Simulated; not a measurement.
## Decaying states in the gap of K2RbLiS2

Wanted: the relaxed cell of K2RbLiS2, its band edges and its decay constants. It is built by putting Rb for part of the Li in the KLiS structure of space group P4/nmm, with the volume rescaled by atomic radii. The parent structure comes from the Materials Project.

Program: an electronic-structure code. Level of theory: r2SCAN DFT, plane waves, PAW files, in the first sound run; inputs show where later runs differ. Results are calculated unless marked as measured.

The structure was built from a prototype and need not be the compound's stable phase.

## Step 1: Starting point

The structure is tetragonal, space group P-4m2 (No. 115). Conventional cell: a = 4.587 Å, b = 4.587 Å, c = 7.386 Å, α = 90.00°, β = 90.00°, γ = 90.00°. K has 2 Rb at 3.40 Å and 2 Li at 3.40 Å and 6 S at 3.43 to 3.89 Å nearest. Nearest to Li lie 4 S at 2.68 Å. Rb has 4 S at 2.68 Å nearest. Nearest to S lie 2 Rb at 2.68 Å and 2 Li at 2.68 Å and 6 K at 3.43 to 3.89 Å. It derives from KLiS. Rb for part of the Li in the KLiS structure of space group P4/nmm. Farther neighbours and most contacts between anions are not listed.

## Step 2: Cell and atoms at rest

The substituted atoms don't fit the parent's cell, so cell and atoms relax together. A small smearing keeps the run stable in case the gap closes on the way.

The input, input.yaml:

```yaml
crystal:
  lattice:
    - [4.5873334657, 0.0, 0.0]
    - [0.0, 4.5873334657, 0.0]
    - [0.0, 0.0, 7.3856028349]
  atoms:
    - { symbol: K, position: [0.5, 0.0, 0.66023995] }
    - { symbol: K, position: [0.0, 0.5, 0.33976005] }
    - { symbol: Li, position: [0.5, 0.5, 0.0] }
    - { symbol: Rb, position: [0.0, 0.0, 0.0] }
    - { symbol: S, position: [0.5, 0.0, 0.1872725] }
    - { symbol: S, position: [0.0, 0.5, 0.8127275] }
kpoints:
  mp_grid: { grid: [6, 6, 4] }
scf:
  occupations: { method: gaussian, width: 0.03 }
hamiltonian:
  xc: r2scan
output:
  forces: true
  stress: true
relax:
  f_tol: 0.02
  max_steps: 60
  cell: {}
```

Launch:

```bash
$ dft run input.yaml --threads 2 --pin off --max-ram 4096MiB --backend cpu --events-out ev --progress --plain --runs-dir out
```

Numbers of over 12 decimals in the logs are rounded to 6 here.

Output:

```text
Engine: dft, x86_64-unknown-linux-gnu
Pseudopotentials: kind: paw
Pseudopotential: K, paw, valence charge 9, recommended cutoff 500 eV (meta_gga), K.paw
Pseudopotential: Li, paw, valence charge 3, recommended cutoff 500 eV (meta_gga), Li.paw
Pseudopotential: Rb, paw, valence charge 9, recommended cutoff 500 eV (meta_gga), Rb.paw
Pseudopotential: S, paw, valence charge 6, recommended cutoff 500 eV (meta_gga), S.paw
Functional definition: r2SCAN
  parameter k0 = 0.174
  parameter k1 = 0.065
  parameter a1 = 4.9479
  exchange = r2scan_x(k0 = k0, k1 = k1, a1 = a1)
  correlation = r2scan_c
Crystal: 6 atoms, lattice volume = 155.420 Å³
Basis set: ecut = 500 eV, 3943 PW (Γ), exchange–correlation on 144×144×216 points (64 copies of the dense FFT grid, shifted against one another)
Bands: 27, of which v1, the nominal top of the filled ones, is band 21 counted from 1 (20 counted from 0)
Symmetry: 8 space group operations
Space group: P-4m2 (ITA 115), of the structure as read, at distance tolerance 5.4e-5 Å
k-points: 30 of 144 (time reversal used)
Non-local potential: K, projectors of the file, l = 0: 3, l = 1: 2, l = 2: 2
Non-local potential: Li, projectors of the file, l = 0: 3, l = 1: 2, l = 2: 1
Non-local potential: Rb, projectors of the file, l = 0: 3, l = 1: 2, l = 2: 2
Non-local potential: S, projectors of the file, l = 0: 2, l = 1: 2, l = 2: 2
PAW form: soft (Blöchl's): semilocal exchange-correlation on the pseudo side does not see the compensation charge
PAW frozen core: K, regenerated for the run's functional (the file was generated under x = pbe(κ = 0.804, μ = 0.219515), c = pbe(β = 0.066725))
PAW frozen core: Rb, regenerated for the run's functional (the file was generated under x = pbe(κ = 0.804, μ = 0.219515), c = pbe(β = 0.066725))
PAW frozen core: S, regenerated for the run's functional (the file was generated under x = pbe(κ = 0.804, μ = 0.219515), c = pbe(β = 0.066725))
PAW one-centre angular grid: K, 302 points (default); XC on 160 Gauss nodes
PAW one-centre angular grid: Li, 302 points (default); XC on 327 of its mesh's 2665 points in the sphere
PAW one-centre angular grid: Rb, 302 points (default); XC on 160 Gauss nodes
PAW one-centre angular grid: S, 302 points (default); XC on 160 Gauss nodes
Initial density: superposition of atomic densities (neutral atoms: chi_scale 0, normalization atom), corrected by the library's trained network
Initial wavefunctions: pseudopotential atomic-orbital guess
Functional: x = r2scan, c = r2scan; τ floored in thin density (d = 2e-4 eV/Å³)
SCF iter   1: F=—  HF=-8384.917876 eV  |F-HF|=—  |Δ(HF+E_count)|=         —  Δρ=4.06e-3  dr2=1.29e-2  dr2_τ=1.97e-2  ethr=1.77e-3  ⟨swp⟩=7.9  Hψ=4572  notcnv=0  defer=1
preconditioner: auto → Resta (q_TF=auto, 2.194 Å⁻¹)  ε∞=2.7  [insulator: Δε(μ)=2.476 eV  Ē_g=13.505 eV  σ=0.030 eV  W_gap=1.00  n_scr=36 (ndim 8)  ℏωp=17.4 eV  f_vac=0.056  D(μ)=0.00/eV (n_scr^D=0)  ε∞_Penn≈2.7]
SCF iter   2: F=—  HF=-8385.034156 eV  |F-HF|=—  |Δ(HF+E_count)|=   1.16e-1  Δρ=2.25e-3  dr2=4.35e-3  dr2_τ=2.39e-4  ethr=3.06e-5  ⟨swp⟩=3.0  Hψ=1932  notcnv=0  defer=48
SCF iter   3: F=—  HF=-8385.034726 eV  |F-HF|=—  |Δ(HF+E_count)|=   5.71e-4  Δρ=4.85e-4  dr2=3.96e-4  dr2_τ=5.12e-5  ethr=1.03e-5  ⟨swp⟩=2.6  Hψ=1409  notcnv=0  defer=18
automatic band count: iteration 3 solves 26 bands in place of 27: the levels show a gap, and the empty bands left out lie too high to hold charge; the band table lists the bands solved (type scf.n_extra_bands for more)
SCF iter   4: F=—  HF=-8385.034735 eV  |F-HF|=—  |Δ(HF+E_count)|=   8.43e-6  Δρ=1.08e-4  dr2=1.79e-5  dr2_τ=1.78e-6  ethr=9.42e-7  ⟨swp⟩=2.0  Hψ=942  notcnv=0  defer=18
SCF iter   5: F=—  HF=-8385.034851 eV  |F-HF|=—  |Δ(HF+E_count)|=   1.16e-4  Δρ=2.50e-5  dr2=1.36e-6  dr2_τ=1.07e-7  ethr=4.26e-8  ⟨swp⟩=2.0  Hψ=1277  notcnv=0  defer=18
SCF iter   6: F=—  HF=-8385.034851 eV  |F-HF|=—  |Δ(HF+E_count)|=   7.63e-7  Δρ=6.48e-6  dr2=1.08e-7  dr2_τ=8.87e-9  ethr=3.23e-9  ⟨swp⟩=2.0  Hψ=1276  notcnv=0  defer=18
SCF iter   7: F=-8385.034851 eV  HF=-8385.034851 eV  |F-HF|=9.24e-10  |Δ(HF+E_count)|=   6.51e-8  Δρ=1.43e-6  dr2=5.18e-9  dr2_τ=5.17e-10  ethr=2.38e-10  ⟨swp⟩=4.0  Hψ=2719  notcnv=0
SCF 1 converged in 7 iterations: F = -8385.034851 eV  dr2 = 5.18e-9
  greatest PAW one-centre occupation: 0.999 electrons in one spin orbital (limit 2), on the Li atom at site 2 (counted from 0), in its partial waves of l = 0
relax step   1: F+E_penalty+E_count = -8385.03485143 eV  Δ(F+E_penalty+E_count) = +0.000e0 eV  max|allowed force component| = 2.504e0 eV/Å  Δτ_max = 0.0000 Å  P = +7.108 GPa  Ω = 155.420 Å³  (7 SCF iters, dr2 threshold 1.00e-7 eV, accepted)
Crystal: 6 atoms, lattice volume = 163.728 Å³
Basis set: ecut = 500 eV, 4163 PW (Γ), exchange–correlation on 144×144×216 points (64 copies of the dense FFT grid, shifted against one another)
Initial density: handed on by an earlier stage of this run
Initial wavefunctions: those handed on with the density
iter 1 solved again at ethr=2.45e-4 eV; its pass at ethr=3.10e-3 eV (dr2=1.03e-1 eV) is discarded
SCF iter   1: F=—  HF=-8385.821085 eV  |F-HF|=—  |Δ(HF+E_count)|=         —  Δρ=5.15e-3  dr2=1.02e-1  dr2_τ=3.10e-1  ethr=2.45e-4  ⟨swp⟩=1.4  Hψ=4311  notcnv=0
automatic band count: iteration 1 solves 25 bands in place of 27: the levels show a gap, and the empty bands left out lie too high to hold charge; the band table lists the bands solved (type scf.n_extra_bands for more)
preconditioner: auto → Resta (q_TF=auto, 2.175 Å⁻¹)  ε∞=2.7  [insulator: Δε(μ)=2.569 eV  Ē_g=12.851 eV  σ=0.030 eV  W_gap=1.00  n_scr=36 (ndim 8)  ℏωp=16.9 eV  f_vac=0.058  D(μ)=0.00/eV (n_scr^D=0)  ε∞_Penn≈2.7]
SCF iter   2: F=—  HF=-8385.997935 eV  |F-HF|=—  |Δ(HF+E_count)|=   1.77e-1  Δρ=2.66e-3  dr2=1.17e-2  dr2_τ=5.38e-4  ethr=2.44e-4  ⟨swp⟩=3.0  Hψ=1319  notcnv=0
SCF iter   3: F=—  HF=-8385.997482 eV  |F-HF|=—  |Δ(HF+E_count)|=   4.53e-4  Δρ=8.11e-4  dr2=2.19e-3  dr2_τ=7.68e-5  ethr=2.79e-5  ⟨swp⟩=2.1  Hψ=1099  notcnv=0
SCF iter   4: F=—  HF=-8385.997470 eV  |F-HF|=—  |Δ(HF+E_count)|=   1.25e-5  Δρ=2.51e-4  dr2=2.88e-4  dr2_τ=8.87e-6  ethr=5.21e-6  ⟨swp⟩=2.1  Hψ=986  notcnv=0
SCF iter   5: F=—  HF=-8385.997603 eV  |F-HF|=—  |Δ(HF+E_count)|=   1.34e-4  Δρ=6.74e-5  dr2=1.03e-5  dr2_τ=8.15e-7  ethr=6.87e-7  ⟨swp⟩=2.3  Hψ=1210  notcnv=0
SCF iter   6: F=—  HF=-8385.997607 eV  |F-HF|=—  |Δ(HF+E_count)|=   3.84e-6  Δρ=1.70e-5  dr2=7.20e-7  dr2_τ=6.91e-8  ethr=2.46e-8  ⟨swp⟩=2.0  Hψ=1229  notcnv=0
SCF iter   7: F=-8385.997607 eV  HF=-8385.997607 eV  |F-HF|=1.51e-8  |Δ(HF+E_count)|=   1.18e-7  Δρ=4.63e-6  dr2=8.45e-8  dr2_τ=5.33e-9  ethr=1.43e-9  ⟨swp⟩=4.5  Hψ=2530  notcnv=0
SCF 2 converged in 7 iterations: F = -8385.997607 eV  dr2 = 8.45e-8
relax step   2: F+E_penalty+E_count = -8385.99760735 eV  Δ(F+E_penalty+E_count) = -9.628e-1 eV  max|allowed force component| = 1.079e0 eV/Å  Δτ_max = 0.1959 Å  P = +2.981 GPa  Ω = 163.728 Å³  energy of the carried Pulay correction = -9.148e-4 eV  (7 SCF iters, dr2 threshold 6.00e-7 eV, accepted)
Crystal: 6 atoms, lattice volume = 170.670 Å³
Basis set: ecut = 500 eV, 4323 PW (Γ), exchange–correlation on 144×144×216 points (64 copies of the dense FFT grid, shifted against one another)
iter 1 solved again at ethr=4.99e-4 eV; its pass at ethr=3.10e-3 eV (dr2=2.09e-1 eV) is discarded
SCF iter   1: F=—  HF=-8386.025878 eV  |F-HF|=—  |Δ(HF+E_count)|=         —  Δρ=5.83e-3  dr2=2.10e-1  dr2_τ=1.30e0  ethr=4.99e-4  ⟨swp⟩=1.0  Hψ=4370  notcnv=0
automatic band count: iteration 1 solves 25 bands in place of 27: the levels show a gap, and the empty bands left out lie too high to hold charge; the band table lists the bands solved (type scf.n_extra_bands for more)
preconditioner: auto → Resta (q_TF=auto, 2.160 Å⁻¹)  ε∞=2.7  [insulator: Δε(μ)=2.637 eV  Ē_g=12.700 eV  σ=0.030 eV  W_gap=1.00  n_scr=36 (ndim 8)  ℏωp=16.6 eV  f_vac=0.036  D(μ)=0.00/eV (n_scr^D=0)  ε∞_Penn≈2.7]
SCF iter   2: F=—  HF=-8386.319107 eV  |F-HF|=—  |Δ(HF+E_count)|=   2.93e-1  Δρ=2.59e-3  dr2=1.44e-2  dr2_τ=1.63e-3  ethr=4.99e-4  ⟨swp⟩=3.0  Hψ=1590  notcnv=0
SCF iter   3: F=—  HF=-8386.317801 eV  |F-HF|=—  |Δ(HF+E_count)|=   1.31e-3  Δρ=9.44e-4  dr2=2.51e-3  dr2_τ=7.89e-5  ethr=3.42e-5  ⟨swp⟩=2.5  Hψ=1031  notcnv=0
SCF iter   4: F=—  HF=-8386.317582 eV  |F-HF|=—  |Δ(HF+E_count)|=   2.19e-4  Δρ=1.77e-4  dr2=8.93e-5  dr2_τ=3.38e-6  ethr=5.98e-6  ⟨swp⟩=2.1  Hψ=1055  notcnv=0
SCF iter   5: F=—  HF=-8386.317715 eV  |F-HF|=—  |Δ(HF+E_count)|=   1.33e-4  Δρ=4.49e-5  dr2=4.18e-6  dr2_τ=3.79e-7  ethr=2.13e-7  ⟨swp⟩=2.2  Hψ=1260  notcnv=0
SCF iter   6: F=-8386.317716 eV  HF=-8386.317716 eV  |F-HF|=2.06e-7  |Δ(HF+E_count)|=   1.19e-6  Δρ=1.23e-5  dr2=5.62e-7  dr2_τ=3.37e-8  ethr=1.43e-9  ⟨swp⟩=5.0  Hψ=2955  notcnv=0
SCF 3 converged in 6 iterations: F = -8386.317716 eV  dr2 = 5.62e-7
relax step   3: F+E_penalty+E_count = -8386.31771619 eV  Δ(F+E_penalty+E_count) = -3.201e-1 eV  max|allowed force component| = 1.075e-1 eV/Å  Δτ_max = 0.1690 Å  P = +0.775 GPa  Ω = 170.670 Å³  energy of the carried Pulay correction = -1.643e-3 eV  (6 SCF iters, dr2 threshold 6.00e-7 eV, accepted)
[...]
relax step   4: F+E_penalty+E_count = -8386.33274923 eV  Δ(F+E_penalty+E_count) = -1.503e-2 eV  max|allowed force component| = 1.762e-1 eV/Å  Δτ_max = 0.0722 Å  P = -0.009 GPa  Ω = 177.638 Å³  energy of the carried Pulay correction = -2.344e-3 eV  (6 SCF iters, dr2 threshold 6.00e-7 eV, accepted)
[...]
relax step   5: F+E_penalty+E_count = -8386.33975633 eV  Δ(F+E_penalty+E_count) = -7.007e-3 eV  max|allowed force component| = 1.881e-2 eV/Å  Δτ_max = 0.0376 Å  P = +0.022 GPa  Ω = 176.239 Å³  energy of the carried Pulay correction = -2.206e-3 eV  (5 SCF iters, dr2 threshold 6.00e-7 eV, accepted)
[...]
relax step   6: F+E_penalty+E_count = -8386.33994503 eV  Δ(F+E_penalty+E_count) = -1.887e-4 eV  max|allowed force component| = 5.452e-4 eV/Å  Δτ_max = 0.0061 Å  P = -0.001 GPa  Ω = 176.347 Å³  energy of the carried Pulay correction = -2.217e-3 eV  (5 SCF iters, dr2 threshold 1.81e-8 eV, accepted)
Basis set: ecut = 500 eV, 4517 PW (Γ), exchange–correlation on 144×144×240 points (64 copies of the dense FFT grid, shifted against one another)
Initial wavefunctions: pseudopotential atomic-orbital guess (no wavefunctions were taken with the density)
iter 1 solved again at ethr=4.12e-8 eV; its pass at ethr=3.10e-3 eV (dr2=1.73e-5 eV) is discarded
SCF iter   1: F=—  HF=-8386.342097 eV  |F-HF|=—  |Δ(HF+E_count)|=         —  Δρ=1.73e-4  dr2=4.58e-6  dr2_τ=2.16e-5  ethr=4.12e-8  ⟨swp⟩=4.0  Hψ=7032  notcnv=0
preconditioner: auto → Resta (q_TF=auto, 2.148 Å⁻¹)  ε∞=2.5  [insulator: Δε(μ)=2.659 eV  Ē_g=13.117 eV  σ=0.030 eV  W_gap=1.00  n_scr=36 (ndim 8)  ℏωp=16.3 eV  f_vac=0.033  D(μ)=0.00/eV (n_scr^D=0)  ε∞_Penn≈2.5]
SCF iter   2: F=—  HF=-8386.342190 eV  |F-HF|=—  |Δ(HF+E_count)|=   9.24e-5  Δρ=8.94e-5  dr2=1.09e-6  dr2_τ=3.84e-6  ethr=1.09e-8  ⟨swp⟩=2.0  Hψ=1440  notcnv=0
SCF iter   3: F=—  HF=-8386.342232 eV  |F-HF|=—  |Δ(HF+E_count)|=   4.23e-5  Δρ=9.26e-6  dr2=5.53e-8  dr2_τ=3.40e-8  ethr=2.60e-9  ⟨swp⟩=2.0  Hψ=1440  notcnv=0
SCF iter   4: F=—  HF=-8386.342232 eV  |F-HF|=—  |Δ(HF+E_count)|=   1.39e-7  Δρ=1.61e-6  dr2=8.49e-9  dr2_τ=4.63e-10  ethr=1.32e-10  ⟨swp⟩=2.0  Hψ=1440  notcnv=0
SCF iter   5: F=—  HF=-8386.342232 eV  |F-HF|=—  |Δ(HF+E_count)|=  9.28e-11  Δρ=3.99e-7  dr2=4.85e-10  dr2_τ=3.74e-11  ethr=2.02e-11  ⟨swp⟩=2.0  Hψ=1403  notcnv=0
SCF iter   6: F=-8386.342232 eV  HF=-8386.342232 eV  |F-HF|=0.00e0  |Δ(HF+E_count)|=  4.00e-11  Δρ=8.90e-8  dr2=2.23e-11  dr2_τ=3.66e-12  ethr=1.00e-12  ⟨swp⟩=5.0  Hψ=2983  notcnv=0
SCF 7 converged in 6 iterations: F = -8386.342232 eV  dr2 = 2.23e-11
relax step   7: F+E_penalty+E_count = -8386.34223203 eV  Δ(F+E_penalty+E_count) = -2.287e-3 eV  max|allowed force component| = 5.483e-4 eV/Å  Δτ_max = 0.0000 Å  P = +0.002 GPa  Ω = 176.347 Å³  stress off target by 2.45e-2 GPa  SCF on the basis re-selected at this cell (its energy is not comparable with the rows above)  (6 SCF iters)
basis re-selected at this cell: Δ(F+E_penalty+E_count) = -2.287e-3 eV, ΔP = +0.002 GPa vs the last step (what re-selecting the basis moved, of the pressure what is left beyond the Pulay correction that the steps carried, after the strain that the cell walked since its last selection, with what the two solves' SCF thresholds leave and, on support functions, any second-order correction that the steps lacked; it is no measure of the basis error at this ecutwfc). The dense FFT grid was sized anew with the basis: this SCF ran on 36×36×60 points, the steps before it on 36×36×54, so part of this shift can come from that change (see relax.cell in the input reference). [rest of the remark cut]
SCF converged after 6 iterations
Free energy (F): -8386.342232 eV
Harris-Foulkes:  -8386.342232 eV  (|F-HF|=0.00e0)
Internal energy: -8386.342232 eV  (E = F + TS)
E sigma→0 (E₀):  -8386.342232 eV
Fermi energy:    4.181615 eV
--- Per-component energies (eV) ---
  E_band       = -419.013776
  E_kinetic    = 937.507046
  E_local      = -2092.302136  (includes V_loc(G=0)·N_el)
  E_nonlocal   = 220.548528
  E_hartree    = 659.269881
  E_xc         = -588.341428
  E_vxc        = -730.155459  (∫ρ·V_xc dr)
  E_paw        = -5451.261024  (= ΣΔE_a)
  E_vpaw       = -113.741734  (= ΣTr[D̂ρ^β])
  E_aug_tail   = -0.000105  (compensation charges beyond the density's cutoff)
  E_vtau       = 40.590321  (kinetic-family band-sum trace: ∫τ·v_τ [+ j·A + Jᵃ·Aᵃ] dr)
  E_ewald      = -2071.004163
  E_core_change = -0.758831  (= ΣΔE_core)
  E_smearing   = -0.000000  (= −TS)
  E_closure    = 0.000000  (closes the sum)
  Σ components = -8386.342232   (vs F -8386.342232, Δ=0.00e0)
--- Forces (eV/Å), atoms counted from 1 ---
  atom   1  K      0.00000000     0.00000000    -0.00005354
  atom   2  K      0.00000000     0.00000000     0.00005354
  atom   3  Li    -0.00000000     0.00000000     0.00000000
  atom   4  Rb     0.00000000     0.00000000    -0.00000000
  atom   5  S     -0.00000000     0.00000000    -0.00054832
  atom   6  S     -0.00000000     0.00000000     0.00054832
  max |Σ_I F_I| component: 7.76e-17 eV/Å
--- Stress (GPa, compression-positive) ---
       -0.009943       0.000000      -0.000000
        0.000000      -0.009943       0.000000
       -0.000000       0.000000       0.024481
  P = ⅓ Tr σ = 0.0015 GPa (0.015 kbar)
--- Relaxed structure (6 steps of the walk, 6 accepted, 1 SCFs on fresh bases) ---
  F+E_penalty+E_count = -8386.34223203 eV   max|allowed force component| = 5.483e-4 eV/Å   (the final SCF, on the basis selected at the relaxed cell)
  cell:  # Å, volume = 176.3475 Å³
    - [4.753562, 0.0, 0]
    - [0.0, 4.753562, 0.0]
    - [0, 0.0, 7.804246]
  atoms:
    - { symbol: K, position: [0.5, 0.0, 0.637681] }
    - { symbol: K, position: [0, 0.5, 0.362319] }
    - { symbol: Li, position: [0.5, 0.5, 0] }
    - { symbol: Rb, position: [0, 0.0, 0] }
    - { symbol: S, position: [0.5, 0.0, 0.237576] }
    - { symbol: S, position: [0, 0.5, 0.762424] }
```

Elapsed: 22 s, on 2 threads of AMD EPYC 9R45, shared host; peak memory 0.82 GiB; 43 s of CPU time.

The steps of the relaxation:

| step | energy less that of the first step (eV) | largest force component (eV/Å) | pressure (GPa) | volume (Å³) |
| --- | --- | --- | --- | --- |
| 1 | 0.0000 | 2.5038 | 7.11 | 155.42 |
| 2 | -0.9628 | 1.0786 | 2.98 | 163.73 |
| 3 | -1.2829 | 0.1075 | 0.77 | 170.67 |
| 4 | -1.2979 | 0.1762 | -0.01 | 177.64 |
| 5 | -1.3049 | 0.0188 | 0.02 | 176.24 |
| 6 | -1.3051 | 0.0005 | 0.00 | 176.35 |
| 7* | -1.3074 | 0.0005 | 0.00 | 176.35 |

Relaxation steps marked * repeat the geometry before them on a plane-wave basis chosen anew for their cell, so energy and pressure can jump there.

The run keeps the 8 symmetry operations that it works with, so distortions that break them were not tested.

| conventional cell, symmetrised | before | after | change |
| --- | --- | --- | --- |
| a (Å) | 4.587 | 4.754 | +3.6 % |
| b (Å) | 4.587 | 4.754 | +3.6 % |
| c (Å) | 7.386 | 7.804 | +5.7 % |
| volume (Å³/atom) | 25.90 | 29.39 | +13.5 % |

The atoms that moved most (Å, as changes of fractional coordinates times the final cell):

| atom | dx | dy | dz | length |
| --- | --- | --- | --- | --- |
| S6 | 0.000 | 0.000 | -0.393 | 0.393 |
| S5 | 0.000 | 0.000 | 0.393 | 0.393 |
| K1 | 0.000 | 0.000 | -0.176 | 0.176 |
| K2 | 0.000 | 0.000 | 0.176 | 0.176 |

The relaxed structure:

```xyz
6
Lattice="4.7536 0.0000 0.0000 0.0000 4.7536 0.0000 0.0000 0.0000 7.8042" Properties=species:S:1:pos:R:3 pbc="T T T"
K     2.3768    0.0000    4.9766
K     0.0000    2.3768    2.8276
Li    2.3768    2.3768    0.0000
Rb    0.0000    0.0000    0.0000
S     2.3768    0.0000    1.8541
S     0.0000    2.3768    5.9501
```

This step gave:

```
free energy  : -8386.3422 eV
Fermi energy : 4.182 eV
pressure     : 0.001532 GPa
```

The largest force component on a free atom ends at 5.5e-4 eV/Å.

(Part 1 of 3 ends here.)

[Logs are printed without paths, hosts, clocks, repeated set-up lines and the standing remarks that a program may print on its own settings, such as how far it seeks lower states.]

[Hosts, paths, dates, database ids (printed as entryN), source tags and the programs' standing remarks are cut or masked in the printed files.]
